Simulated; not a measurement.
# From PBEsol to G0W0: SnC (honeycomb monolayer), part 2 of 2

Wanted: the gap of SnC (honeycomb monolayer) with a many-body correction, and the time that it takes.

PBEsol, then G0W0 on it, plane waves, PAW. Known limits of the many-body steps: finite bands, screening cutoff and k mesh; no spin-orbit coupling in G0W0.

So far. Step 2 (The PBEsol band structure): Over mesh and path the gap is 1.161 eV, from k = (0.333, 0.333, 0.000) to k = Γ. The least direct gap found is 1.766 eV, at k = Γ. The program's warnings for this run: xc potential rough in thin density. Step 3 (The quasiparticle correction): Over 6 of 7 irreducible mesh points the G0W0 gap is 2.284 eV, from k = (0.333, 0.333, 0.000) to k = Γ. The PBEsol gap of this run on the mesh is 1.161 eV.

## Step 4: Spin-orbit coupling in PBEsol

This run has two-component orbitals with spin-orbit coupling.

This step: DFT, PBEsol with spin-orbit coupling, plane waves, PAW; PAW set soft_1.

File input.yaml:

```yaml
crystal:
  lattice:
    - [3.5557480659, 0.0, 0.0]
    - [-1.7778740329, 3.0793681545, 0.0]
    - [0.0, 0.0, 23.2]
  atoms:
    - { symbol: Sn, position: [0.3333333333, 0.6666666667, 0.5] }
    - { symbol: C, position: [0.6666666667, 0.3333333333, 0.5] }
  periodic: [true, true, false]
kpoints:
  mp_grid: { grid: [6, 6, 1] }
  band_path:
    path: [[0.0, 0.0, 0.0], [0.5, 0.0, 0.0], [0.3333333333, 0.3333333333, 0.0]]
    npoints: 1
hamiltonian:
  xc: pbesol
  pseudopotentials: { kind: paw_fr, paw: { folder: soft_1 }, xc_functional: pbe }
scf:
  occupations: { method: fermi_dirac, width: 0.02 }
  n_extra_bands: 8
magnetization:
  noncollinear: true
  spin_orbit: true
output:
  eigenvalues: true
```

Started as:

```bash
dft run input.yaml --threads 8 --pin off --max-ram 17510MiB --backend cpu --events-out ev --progress --plain --runs-dir out
```

Numbers of over 12 decimals in the logs are rounded to 6 here.

The program printed:

```text
[...]
non-collinear run that drives no moment, with spin-orbit: no starting moment large enough to seed its density (crystal.atoms[].spin), no starting occupations that ask for one, no magnetisation constraint and no magnetic field, so the semilocal B_xc is pinned to zero
Crystal: 2 atoms, lattice volume = 254.027 Å³
Basis set: ecut = 420 eV, 4907 PW (Γ)
Bands: 26, of which v1, the nominal top of the filled ones, is band 18 counted from 1 (17 counted from 0)
Symmetry: 12 space group operations + 12 with time reversal
[...]
k-points: 7 of 36 (time reversal used)
Projection manifold: j_resolved (fully-relativistic pseudo-atomic orbitals)
[...]
SCF iter   1: F=—  HF=-6198.299079 eV  |F-HF|=—  |Δ(HF+E_count)|=         —  Δρ=4.51e-2  dr2=9.19e0  dr2_m=0.00e0 (ungated)  ethr=3.10e-3  |M|=0.00e0 ∫|m|=0.00e0 μB  |m|>n=0.0e0 m-floor=0.0e0 τ_xc=0.0e0  β_m=0.30  ⟨swp⟩=17.4  Hψ=1894  notcnv=0
[...]
SCF iter   7: F=-6195.884234 eV  HF=-6195.884234 eV  |F-HF|=3.29e-8  |Δ(HF+E_count)|=   4.03e-7  Δρ=5.73e-6  dr2=9.22e-8  dr2_m=0.00e0 (ungated)  ethr=5.56e-10  |M|=0.00e0 ∫|m|=0.00e0 μB  |m|>n=0.0e0 m-floor=0.0e0 τ_xc=0.0e0  ⟨swp⟩=23.1  Hψ=1598  notcnv=0
SCF 1 converged in 7 iterations: F = -6195.884234 eV  dr2 = 9.22e-8
[...]
SCF converged after 7 iterations
Magnetization: |M| = 0.0000 μB,  M = (+0.0000, +0.0000, +0.0000) μB
Absolute magnetization: 0.0000 μB (∫|m|)
  site 0: m = (+0.0000, +0.0000, +0.0000) μB, |m| = 0.0000 μB  (R = 0.85 Å)
  site 1: m = (+0.0000, +0.0000, +0.0000) μB, |m| = 0.0000 μB  (R = 0.85 Å)
Free energy (F): -6195.884234 eV
[...]
Internal energy: -6195.884234 eV  (E = F + TS)
E sigma→0 (E₀):  -6195.884234 eV
Fermi energy:    -4.026145 eV
[...]
--- Band table (eV; the first three rows and the last of 7) ---
  k-point 0: bands = [... 14 lower, -5.2875, -5.2875, -5.1660, -5.1660, -3.4508, -3.4508, -0.5263 (-0.5307°), -0.5263 (-0.5307°), ... 4 higher]
  k-point 1: bands = [... 14 lower, -7.2514, -7.2514, -5.8410, -5.8410, -2.2311, -2.2311, -0.3522 (-0.3531°), -0.3522 (-0.3531°), ... 4 higher]
  k-point 2: bands = [... 14 lower, -6.8280, -6.8280, -6.1560, -6.1560, -1.7025, -1.7025, -1.1987, -1.1987, ... 4 higher]
  k-point 6: bands = [... 14 lower, -9.5111, -9.2718, -4.6231, -4.6097, -2.5574, -2.5457, 0.7160, 0.7199, ... 4 higher]
  ° read free of the cell's end (the report's vacuum.weakly_bound_levels)
```

Elapsed: 2.7 s, on 8 threads of AMD EPYC 7B13 (Zen 3), shared host; peak memory 1 GiB; 17 s of CPU time.

This step gave:

```yaml
gap: 1.159 eV
valence_top_at: K
conduction_bottom_at: Γ
least_direct_gap: 1.715 eV
cell_height: 23.2 Å
thickness_between_outer_atoms: 0 Å
ionisation_potential_top_face: 4.610 eV
electron_affinity_top_face: 3.451 eV
```

Over mesh and listed points the gap is 1.159 eV, from k = (0.333, 0.333, 0.000) to k = Γ. The least direct gap found is 1.715 eV, at k = Γ. PBEsol+SOC against PBEsol: 1.159 − 1.161 = −0.002 eV, with the same mesh, set of files (read in its fully relativistic form for the spin-orbit run) and cutoff, and both edges at the same k points. The spin-orbit run sees mesh and listed points alone, so its gap is an upper bound: the coupling can move an edge off these points, the more so as this crystal has no centre of inversion, and the change over the zone, its sign included where it is small, is not known.

## Step 5: Side by side

Each gap is the least one over the points named; times are wall times on shared hosts, not benchmarks. A G0W0 time includes the run's own self-consistent start. Runs with listed points see these and the mesh alone, so an edge that moves elsewhere is missed. Rows marked * are further runs, not shown as steps, whose inputs differ from the G0W0 step on the same start in the columns given; solver thresholds can differ too.

```csv
level,mesh,"files, cutoff","bands summed, screening",points,gap (eV),valence top,conduction bottom,least direct gap (eV),time
PBEsol,6×6×1,"soft_1 PAW, 420 eV",-,mesh and path,1.161,"(0.333, 0.333, 0.000)",Γ,1.766,1.1 s
PBEsol+SOC,6×6×1,"soft_1 PAW, 420 eV",-,mesh and listed points,1.159,"(0.333, 0.333, 0.000)",Γ,1.715,2.7 s
G0W0@PBEsol*,6×6×1,"soft_1 PAW, 420 eV","160, 41 eV",6 of 7 irreducible mesh points,2.170,"(0.333, 0.333, 0.000)",Γ,2.624,9.9 s
G0W0@PBEsol,6×6×1,"soft_1 PAW, 420 eV","383, 75 eV",6 of 7 irreducible mesh points,2.284,"(0.333, 0.333, 0.000)",Γ,2.860,51 s
```

## Step 6: Results

- PBEsol gap over mesh and path: 1.161 eV, from k = (0.333, 0.333, 0.000) to k = Γ
- G0W0@PBEsol gap over 6 of 7 irreducible mesh points: 2.284 eV, from k = (0.333, 0.333, 0.000) to k = Γ
- PBEsol+SOC gap over mesh and listed points: 1.159 eV
- GW settings: 6×6×1 mesh, 374 empty bands, screening to 75 eV, PAW set soft_1 files
- known limits: finite bands, screening cutoff and k mesh; no spin-orbit coupling in G0W0

**Reading.** Over 6 of 7 irreducible mesh points the G0W0 gap is 2.284 eV, from k = (0.333, 0.333, 0.000) to k = Γ. The PBEsol gap of this run on the mesh is 1.161 eV. The two states that bound the G0W0 gap lie that far apart at the start, so the correction of the gap is 2.284 − 1.161 = +1.123 eV. The valence state moves by −5.020 − (−4.614) = −0.406 eV and the conduction state by −2.737 − (−3.454) = +0.717 eV, on the run's own scale; with 160 bands the edge states move by −0.135 and +0.875 eV, so the split between the edges depends on the bands and cutoff. Both edges that PBEsol shows over mesh and path lie at k points where levels were corrected. Levels at other points were not corrected, so a lower G0W0 gap elsewhere in the zone is not ruled out. From 160 bands and 41 eV to 383 bands and 75 eV the gap moves by 2.284 − 2.170 = +0.114 eV; bands and screening cutoff rise together, so their parts are not told apart. Two runs can't test a law of convergence, so the limit is not known. PBEsol+SOC against PBEsol: 1.159 − 1.161 = −0.002 eV, with the same mesh, set of files (read in its fully relativistic form for the spin-orbit run) and cutoff, and both edges at the same k points. The spin-orbit run sees mesh and listed points alone, so its gap is an upper bound: the coupling can move an edge off these points, the more so as this crystal has no centre of inversion, and the change over the zone, its sign included where it is small, is not known. What spin-orbit coupling does to the G0W0 levels was not computed, so no sum with the G0W0 gap is formed. The G0W0 runs are scalar-relativistic. No pair of G0W0 runs that differ in the mesh alone is shown (6×6×1 is a supercell whose nearest images lie 21 Å apart), so the error from the mesh is not known here. G0W0 is shown with one set of atomic data (soft_1 PAW), so the error from the files is not known here.

[Paths, hosts, dates, memory and timing lines, banners, echoed tables and standing remarks are left out of the program output.]

[Logs are printed without paths, hosts, clocks, repeated set-up lines and the standing remarks that a program may print on its own settings, such as how far it seeks lower states.]

[Runs of the session that timed out or met a known fault of the program may be left out.]

[Cells called generated may have been cut or substituted from an entry of the Crystallography Open Database or the Materials Project.]

[Hosts, paths, dates, database ids (printed as entryN), source tags and the programs' standing remarks are cut or masked in the printed files.]
